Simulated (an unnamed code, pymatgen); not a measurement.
# From a powder pattern to the unit cell

Radiation: neutrons of λ = 1.594 Å. One phase. It contains Ba, Ru and N.

Calculated pattern (pymatgen): kinematic powder neutron diffraction, constant wavelength, bound coherent scattering lengths of natural elements, Lorentz factor 1/(sin² θ cos θ), nuclear scattering alone, isotropic B of 0.72 Å² (Ba), 0.77 Å² (Ru) and 1.69 Å² (N). Listed are all lines between 10° and 80°, the first 20.

2θ in degrees (relative intensity): 16.171 (63), 26.208 (7.4), 32.675 (3.3), 35.108 (100), 35.495 (7.6), 39.231 (20), 49.011 (40), 49.915 (1.6), 51.072 (62), 53.930 (23), 58.296 (2.4), 61.960 (4.7), 62.736 (80), 63.486 (59), 65.012 (2.8), 68.471 (3.3), 74.201 (2.4), 75.127 (29), 77.460 (11), 79.563 (6.6)

**Task.** Index the lines, give the cell and say what the absences tell of the space group.

A cell with tetragonal axes accounts for every line: 1/d² = (h² + k²)/a² + l²/c². Least squares over the listed lines gives 1/a² = 0.073137 and 1/c² = 0.007786 Å⁻².

| 2θ (°) | 1/d² obs | hkl | 1/d² calc |
| --- | --- | --- | --- |
| 16.171 | 0.03114 | 002 | 0.03114 |
| 26.208 | 0.08092 | 101 | 0.08092 |
| 32.675 | 0.12457 | 004 | 0.12457 |
| 35.108 | 0.14321 | 103 | 0.14321 |
| 35.495 | 0.14628 | 110 | 0.14627 |
| 39.231 | 0.17742 | 112 | 0.17742 |
| 49.011 | 0.27084 | 114 | 0.27084 |
| 49.915 | 0.28028 | 006 | 0.28028 |
| 51.072 | 0.29255 | 200 | 0.29255 |
| 53.930 | 0.32369 | 202 | 0.32369 |
| 58.296 | 0.37347 | 211 | 0.37347 |
| 61.960 | 0.41712 | 204 | 0.41712 |
| 62.736 | 0.42656 | 116 | 0.42656 |
| 63.486 | 0.43575 | 213 | 0.43576 |
| 65.012 | 0.45463 | 107 | 0.45463 |
| 68.471 | 0.49828 | 008 | 0.49828 |
| 74.201 | 0.57283 | 206 | 0.57283 |
| 75.127 | 0.58510 | 220 | 0.58510 |
| 77.460 | 0.61624 | 222 | 0.61624 |
| 79.563 | 0.64455 | 118 | 0.64455 |

Cell: a = 3.6977 Å, c = 11.3332 Å; volume 155.0 Å³.

All indices obey h+k+l=2n, so the lattice is body-centred (I). The space group sets no further condition on zones or rows. Absences alone leave I4, I-4, I4/m, I422, I4mm, I-4m2, I-42m and I4/mmm; intensities must choose among them.

The lines alone don't give the cell's content. In the model, 2 formula units of BaRu2N2 fill the cell, 15.5 Å³ a site, density 7.88 g/cm³.

The structure behind the pattern is BaRu2N2 in I4/mmm (no. 139):

```csv
site,atom,x,y,z
2a,Ba,0,0,0
4d,Ru,1/2,0,1/4
4e,N,0,0,0.3394
```

The structure is made up (other elements in a known structure type) and was relaxed with DFT (PBE) in that symmetry; it need not be stable.

What the underlying runs cost (BaRu2N2), all on 4 threads of Arm Neoverse V1, shared host:

| program | run | level | atoms | k-mesh | cutoff | wall time |
| --- | --- | --- | --- | --- | --- | --- |
| pymatgen | neutron powder pattern | – | – | – | – | 1.6 s |
| unnamed code | cell relaxation | PBE | 5 | 10×10×10 | 420 eV | 36 s |

[Logs are printed without paths, hosts, clocks, repeated set-up lines and the standing remarks that a program may print on its own settings, such as how far it seeks lower states.]

[A formula made up here can match a known compound.]
